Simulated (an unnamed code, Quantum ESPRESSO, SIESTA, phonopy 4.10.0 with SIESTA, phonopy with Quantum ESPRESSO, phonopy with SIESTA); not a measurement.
# CsNa: heat capacity C_V against temperature, fitted and tested on a withheld row

System: CsNa, 1 Cs and 1 Na in the cell, space group Pm-3m. Cell as run: a = 5.093, b = 5.093, c = 5.093 Å, angles 90.0, 90.0, 90.0°, 2 atoms.

Method: DFT LDA, numerical atomic orbitals (DZP), PseudoDojo norm-conserving pseudopotentials converted to PSML (phonopy 4.10.0 with SIESTA 5.4.2). Settings shared by all rows: grid guard on, DZP basis, cutoff 800 Ry, orbital energy shift 0.005 Ry, smearing width 0.1 eV, 4×4×4 k-mesh, own relaxed cell on, 2×2×2 supercell, displacement 0.03 Å, n displaced cells 2. These are harmonic frequencies at zero temperature: anharmonic shifts and linewidths and thermal expansion are left out. Spin-orbit coupling is left out, which can matter for the heavy elements here.

Harmonic thermodynamic functions per atom, summed by phonopy over a mesh off the zone centre; melting is ignored.

Computed values, one withheld:

| temperature (K) | heat capacity C_V (J/mol-atom/K) |
| --- | --- |
| 0 | 0.00 |
| 50 | 20.10 |
| 100 | 23.53 |
| 200 | ? |
| 300 | 24.78 |
| 400 | 24.85 |
| 500 | 24.88 |
| 600 | 24.90 |
| 700 | 24.91 |
| 800 | 24.92 |
| 900 | 24.92 |
| 1000 | 24.93 |

What heat capacity C_V should the row at temperature = 200 K hold? Fit a suitable law to the other rows.

**Law.** At high temperature the harmonic heat capacity approaches 3R as C_V = 3R (1 − Θ²/20T² + b/T⁴), a parabola in 1/T², with Θ the second-moment Debye temperature. Only rows above 0.85 × 3R are used. In symbols, C_V = c0 + c1 w + c2 w², w = 10⁴/T², with heat capacity C_V in J/mol-atom/K.

**Fit.** Least squares on 9 rows gives c0 = 24.9409, c1 = -1.4605 and c2 = 0.049696.

| temperature (K) | w | computed | fit | computed − fit |
| --- | --- | --- | --- | --- |
| 100 | 1 | 23.53 | 23.530 | 0.000 |
| 300 | 0.11111 | 24.78 | 24.779 | 0.001 |
| 400 | 0.0625 | 24.85 | 24.850 | 0.000 |
| 500 | 0.04 | 24.88 | 24.883 | -0.003 |
| 600 | 0.027778 | 24.90 | 24.900 | 0.000 |
| 700 | 0.020408 | 24.91 | 24.911 | -0.001 |
| 800 | 0.015625 | 24.92 | 24.918 | 0.002 |
| 900 | 0.012346 | 24.92 | 24.923 | -0.003 |
| 1000 | 0.01 | 24.93 | 24.926 | 0.004 |

The intercept, 24.94, stands against 3R = 24.94 J/(mol K). From the linear term, Θ = √(−20 × 10⁴ c1 / c0) = 108 K.

**Prediction.** At temperature = 200 K, w = 0.25, so the law predicts 24.579 J/mol-atom/K. The computed value is 24.58 J/mol-atom/K, within one unit of its last digit of the prediction. The row lies between fitted rows, so this is an interpolation. The miss is of the size of the rounding of the printed values.

Cost of the run (SIESTA, forces on displaced supercells, LDA, CsNa, 2 atoms in the unit cell, k-mesh 4×4×4, basis DZP, supercell 2×2×2): 2.2 min of wall time on 8 threads of Arm Neoverse V2, shared host.

[Hosts, paths, dates, database ids (printed as entryN), source tags and the programs' standing remarks are cut or masked in the printed files.]

[This study's Quantum ESPRESSO runs used version 7.5.]
